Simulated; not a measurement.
# TiTe2 monolayer (1T): vibrational entropy S against temperature, fitted and tested on a withheld row

System: TiTe2 monolayer (1T), 1 Ti and 2 Te in the cell. Cell as run: a = 3.629, b = 3.629, c = 30.424 Å, angles 90.0, 90.0, 120.0°, 3 atoms. From the study “TiTe2 monolayer (1T): phonons and vibrational spectra”.

Method: DFT LDA, scalar-relativistic, plane waves, PAW; PAW set soft_1. Settings shared by all rows: cutoff 420 eV, 20×20×1 k-mesh, 4×4×1 q-mesh, Methfessel-Paxton occupations, smearing width 0.2 eV, PAW set soft 1. Values taken over the cell's volume include its vacuum. The program's warnings: symmetry narrowed by fft grid. In a sheet or slab the interpolated bending branch near Γ is rough, since the rotational sum rule isn't imposed. Spin-orbit coupling is left out, which can matter for the heavy elements here. The starting cell was built on a prototype and not taken from a measurement. These are harmonic frequencies at zero temperature: anharmonic shifts, linewidths and thermal expansion are left out.

Harmonic thermodynamic functions per atom, from the density of states. Interpolated from a 4×4×1 q mesh.

Results; the value marked ? is withheld:

| temperature (K) | vibrational entropy S (J/mol-atom/K) |
| --- | --- |
| 0 | 0.00 |
| 100 | 15.64 |
| 200 | 29.91 |
| 300 | 39.36 |
| 400 | 46.29 |
| 500 | 51.74 |
| 600 | ? |
| 700 | 60.03 |
| 800 | 63.33 |
| 900 | 66.25 |
| 1000 | 68.86 |

Choose a law, fit it, and give the withheld vibrational entropy S (temperature = 600 K).

**Law.** At high temperature the harmonic entropy is S = 3R [ln(T/θ₀) + 1] + b/T², with kθ₀ the geometric mean of ħω, so S − 3R ln T is a straight line in 1/T² (3R = 24.943 J/(mol K), T in K). Only rows from 300 K up are used. In symbols, S − 3R ln T = c0 + c1 (10⁴/T²), with vibrational entropy S in J/mol-atom/K.

**Fit.** Least squares on 7 rows: the means are 0.0388556 for 10⁴/T² and -103.285 for S − 3R ln T; the sums about the means are Sxx = 0.00819644 and Sxy = 0.0427796. So c1 = Sxy/Sxx = 5.2193 and c0 = -103.285 − c1 × 0.0388556 = -103.488.

| temperature (K) | 10⁴/T² | S − 3R ln T | computed | fit | computed − fit |
| --- | --- | --- | --- | --- | --- |
| 300 | 0.11111 | -102.9117 | 39.36 | 39.364 | -0.004 |
| 400 | 0.0625 | -103.1575 | 46.29 | 46.286 | 0.004 |
| 500 | 0.04 | -103.2735 | 51.74 | 51.734 | 0.006 |
| 700 | 0.020408 | -103.3762 | 60.03 | 60.025 | 0.005 |
| 800 | 0.015625 | -103.4069 | 63.33 | 63.330 | 0.000 |
| 900 | 0.012346 | -103.4249 | 66.25 | 66.251 | -0.001 |
| 1000 | 0.01 | -103.4429 | 68.86 | 68.867 | -0.007 |

The intercept is 3R (1 − ln θ₀), so θ₀ = exp(1 − c0/3R) = 172 K, or 120 cm⁻¹.

**Prediction.** At temperature = 600 K, 10⁴/T² = 0.027778, the fit gives S − 3R ln T = -103.3430, so the law predicts 56.218 J/mol-atom/K. The computed value is 56.22 J/mol-atom/K, within one unit of its last digit of the prediction. The row lies between fitted rows, so this is an interpolation.

The run (DFPT phonons, LDA, TiTe2, 3 atoms, k-mesh 20×20×1, cutoff 420 eV, q-mesh 4×4×1) took 23 min on 4 threads of Arm Neoverse V2, shared host.

[Hosts, paths, dates, database ids (printed as entryN), source tags and the programs' standing remarks are cut or masked in the printed files.]
